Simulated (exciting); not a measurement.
# LuF3: the F K edge from the Bethe–Salpeter equation

How far do the exchange and direct terms reshape the F K edge of LuF3?

Method: X-ray absorption, core-level Bethe-Salpeter equation, exchange and statically screened direct term, Tamm-Dancoff, all-electron LAPW+lo LDA, in exciting sodium.

**1. Starting point**

It takes space group P-3m1 (No. 164, trigonal). Conventional cell: a = 3.816 Å, b = 3.816 Å, c = 4.207 Å, α = 90.00°, β = 90.00°, γ = 120.00°. Lu has 8 F at 2.10 to 2.25 Å nearest. Nearest to F lie 2 Lu at 2.10 Å. Nearest to F lie 3 Lu at 2.25 Å. Farther neighbours and most contacts between anions are not listed.

Structure file:

```cif
data_structure
_symmetry_space_group_name_H-M 'P 1'
_symmetry_Int_Tables_number 1
_cell_length_a 3.8159
_cell_length_b 3.8159
_cell_length_c 4.2072
_cell_angle_alpha 90.000
_cell_angle_beta 90.000
_cell_angle_gamma 120.000
_cell_volume 53.05
loop_
_atom_site_label
_atom_site_type_symbol
_atom_site_fract_x
_atom_site_fract_y
_atom_site_fract_z
_atom_site_occupancy
Lu1 Lu 0.00000 0.00000 0.50000 1
F2 F 0.00000 0.00000 0.00000 1
F3 F 0.66667 0.33333 0.39001 1
F4 F 0.33333 0.66667 0.60999 1
```

Differences between curves are given as r.m.s. difference over r.m.s. height.

**2. The self-consistent potential**

The species files are the program's own, with muffin-tin radii set in the input.

File input.xml:

```
<input>
  <title>LuF3</title>
  <structure speciespath="." autormt="false" epslat="1.0e-5">
    <crystal>
      <basevect>7.2109789624 0.0000000000 0.0000000000</basevect>
      <basevect>-3.6054894811 6.2448909675 0.0000000000</basevect>
      <basevect>0.0000000000 0.0000000000 7.9504307112</basevect>
    </crystal>
    <species speciesfile="Lu.xml" rmt="2.235">
      <atom coord="0.0000000000 0.0000000000 0.5000000000"/>
    </species>
    <species speciesfile="F.xml" rmt="1.621">
      <atom coord="0.0000000000 0.0000000000 0.0000000000"/>
      <atom coord="0.6666666667 0.3333333333 0.3900106700"/>
      <atom coord="0.3333333333 0.6666666667 0.6099893300"/>
    </species>
  </structure>
  <groundstate do="fromscratch" xctype="LDA_PW" ngridk="4 4 4" rgkmax="7" gmaxvr="14" nempty="8" swidth="0.001" maxscl="100" epsengy="1e-5"/>
</input>
```

Launch:

```console
$ OMP_NUM_THREADS=1 mpirun -n 4 exciting
```

The program printed:

```text
EXCITING SODIUM started
********************************************************************************
* Ground-state run starting from atomic densities                              *
********************************************************************************
+ Starting initialization                                                      +
 Lattice vectors (cartesian) :
      7.2109789624      0.0000000000      0.0000000000
     -3.6054894811      6.2448909675      0.0000000000
      0.0000000000      0.0000000000      7.9504307112
 Reciprocal lattice vectors (cartesian) :
      0.8713359642      0.5030660535     -0.0000000000
      0.0000000000      1.0061321070      0.0000000000
      0.0000000000     -0.0000000000      0.7902949583
 Unit cell volume                           :     358.0220259344
 Brillouin zone volume                      :       0.6928350645
 Species :    1 (Lu)
     parameters loaded from                 :    Lu.xml
     name                                   :    lutetium
     nuclear charge                         :     -71.00000000
     electronic charge                      :      71.00000000
     atomic mass                            :  318945.32950000
     muffin-tin radius                      :       2.23500000
     # of radial points in muffin-tin       :     600
     atomic positions (lattice) :
       1 :   0.00000000  0.00000000  0.00000000
 Species :    2 (F)
     parameters loaded from                 :    F.xml
     name                                   :    fluorine
     nuclear charge                         :      -9.00000000
     electronic charge                      :       9.00000000
     atomic mass                            :   34631.97043000
     muffin-tin radius                      :       1.62100000
     # of radial points in muffin-tin       :     250
     atomic positions (lattice) :
       1 :   0.00000000  0.00000000  0.50000000
       2 :   0.66666667  0.33333333  0.89001067
       3 :   0.33333333  0.66666667  0.10998933
 Total number of atoms per unit cell        :       4
 Spin treatment                             :    spin-unpolarised
 Number of Bravais lattice symmetries       :      24
 Number of crystal symmetries               :      12
 k-point grid                               :       4    4    4
 Total number of k-points                   :      13
 k-point set is reduced with crystal symmetries
 R^MT_min * |G+k|_max (rgkmax)              :       7.00000000
 Species with R^MT_min                      :       2 (F)
 Maximum |G+k| for APW functions            :       4.31832202
 Maximum |G| for potential and density      :      14.00000000
 G-vector grid sizes                        :      36    36    36
 Total number of G-vectors                  :   16505
 Maximum angular momentum used for
     APW functions                          :       8
     computing H and O matrix elements      :       8
     potential and density                  :       8
     inner part of muffin-tin               :       2
 Total nuclear charge                       :     -98.00000000
 Total electronic charge                    :      98.00000000
 Total core charge                          :      52.00000000
 Total valence charge                       :      46.00000000
 Number of empty states                     :       8
 Total number of valence states             :      32
 Maximum Hamiltonian size                   :     531
 Maximum number of plane-waves              :     496
 Total number of local-orbitals             :      35
 Exchange-correlation type                  :       3
     Perdew-Wang, Phys. Rev. B 45, 13244 (1992)
 Smearing scheme                            :    Gaussian
 Smearing width                             :       0.00100000
 Using multisecant Broyden potential mixing
+ Ending initialization                                                        +
********************************************************************************
* Groundstate module started                                                   *
********************************************************************************
 Output level for this task is set to normal
+ Self-consistent loop started                                                 +
 Density and potential initialised from atomic data
+ SCF iteration number :    1                                                  +
 Total energy                               :    -14865.55370623
 _______________________________________________________________
 Fermi energy                               :         0.16285182
 Kinetic energy                             :     16544.21494603
 Coulomb energy                             :    -31086.25863399
 Exchange energy                            :      -314.22634161
 Correlation energy                         :        -9.28367666
 DOS at Fermi energy (states/Ha/cell)       :         0.00000000
 Electron charges :
     core                                   :        52.00000000
     core leakage                           :         0.00004428
     valence                                :        46.00000000
     interstitial                           :         4.38129179
     charge in muffin-tin spheres :
                  atom     1    Lu          :        67.91192077
                  atom     2     F          :         8.58742796
                  atom     3     F          :         8.55967974
                  atom     4     F          :         8.55967974
     total charge in muffin-tins            :        93.61870821
     total charge                           :        98.00000000
 Estimated fundamental gap                  :         0.20071744
        valence-band maximum at    4      0.2500  0.2500  0.0000
     conduction-band minimum at    1      0.0000  0.0000  0.0000
[... further iterations ...]
| Convergence targets achieved. Performing final SCF iteration                 +
 Total energy                               :    -14870.74143793
 _______________________________________________________________
 Fermi energy                               :         0.16377746
 Kinetic energy                             :     16537.86356263
 Coulomb energy                             :    -31085.55574001
 Exchange energy                            :      -313.78507741
 Correlation energy                         :        -9.26418315
 DOS at Fermi energy (states/Ha/cell)       :         0.00000000
 Electron charges :
     core                                   :        52.00000000
     core leakage                           :         0.00004350
     valence                                :        46.00000000
     interstitial                           :         4.91789513
     charge in muffin-tin spheres :
                  atom     1    Lu          :        68.11550373
                  atom     2     F          :         8.32102482
                  atom     3     F          :         8.32278816
                  atom     4     F          :         8.32278816
     total charge in muffin-tins            :        93.08210487
     total charge                           :        98.00000000
 Estimated fundamental gap                  :         0.24115034
        valence-band maximum at    3      0.5000  0.0000  0.0000
     conduction-band minimum at    1      0.0000  0.0000  0.0000
+ Self-consistent loop stopped                                                 +
 STATE.OUT is written
********************************************************************************
* Groundstate module stopped                                                   *
********************************************************************************
 Total time spent (seconds)                 :        57.59
- CAUTION! Warnings have been written in file WARNING.OUT !                    -
| EXCITING SODIUM stopped                                                      =
```

It took 60 s on 4 MPI ranks of Intel Xeon at 2.70GHz, shared host.

The warnings file holds hints only, no warning.

The mesh shows a gap of 6.56 eV. Core levels (Dirac, from the valence top):

```csv
atom,level,energy (eV)
Lu,3s1/2,-2423.8
Lu,3p1/2,-2208.5
Lu,3p3/2,-1970.4
Lu,3d3/2,-1603.8
Lu,3d5/2,-1551.8
Lu,4s1/2,-474.7
Lu,4p1/2,-387.0
Lu,4p3/2,-332.6
Lu,4d3/2,-188.3
Lu,4d5/2,-178.4
F,1s1/2,-647.4
```

**3. A richer basis for the empty states**

Each species file gets more local orbitals, built from u and its energy derivative at 0.15 Ha and u at 0.9 Ha.

input.xml is that of step 2.

File SPECIES.xml, added lines:

```
<lo l="L">  <!-- L = 0, 1, 2, and 3 from Cs on -->
  <wf matchingOrder="0" trialEnergy="0.1500" searchE="false"/>
  <wf matchingOrder="1" trialEnergy="0.1500" searchE="false"/>
  <wf matchingOrder="0" trialEnergy="0.9000" searchE="false"/>
</lo>
```

Launch:

```console
$ OMP_NUM_THREADS=1 mpirun -n 4 exciting
```

The program printed:

```text
EXCITING SODIUM started
********************************************************************************
* Ground-state run starting from atomic densities                              *
********************************************************************************
+ Starting initialization                                                      +
[... lattice and species ...]
 Spin treatment                             :    spin-unpolarised
 Number of Bravais lattice symmetries       :      24
[...]
+ Self-consistent loop stopped                                                 +
 STATE.OUT is written
********************************************************************************
* Groundstate module stopped                                                   *
********************************************************************************
 Total time spent (seconds)                 :        69.69
- CAUTION! Warnings have been written in file WARNING.OUT !                    -
| EXCITING SODIUM stopped                                                      =
[key lines of the parts left out:]
Total energy                               :    -14870.74337892
Fermi energy                               :         0.16458432
```

It took 72 s on 4 MPI ranks.

Against the first ground state the total energy moves by -13 meV an atom and the gap by -0.02 eV.

(Part 1 of 3 ends here.)

[Banner, clock and machine lines of the logs are left out without a mark of their own.]

[Logs are printed without paths, hosts, clocks, repeated set-up lines and the standing remarks that a program may print on its own settings, such as how far it seeks lower states.]

[Hosts, paths, dates, database ids (printed as entryN), source tags and the programs' standing remarks are cut or masked in the printed files.]
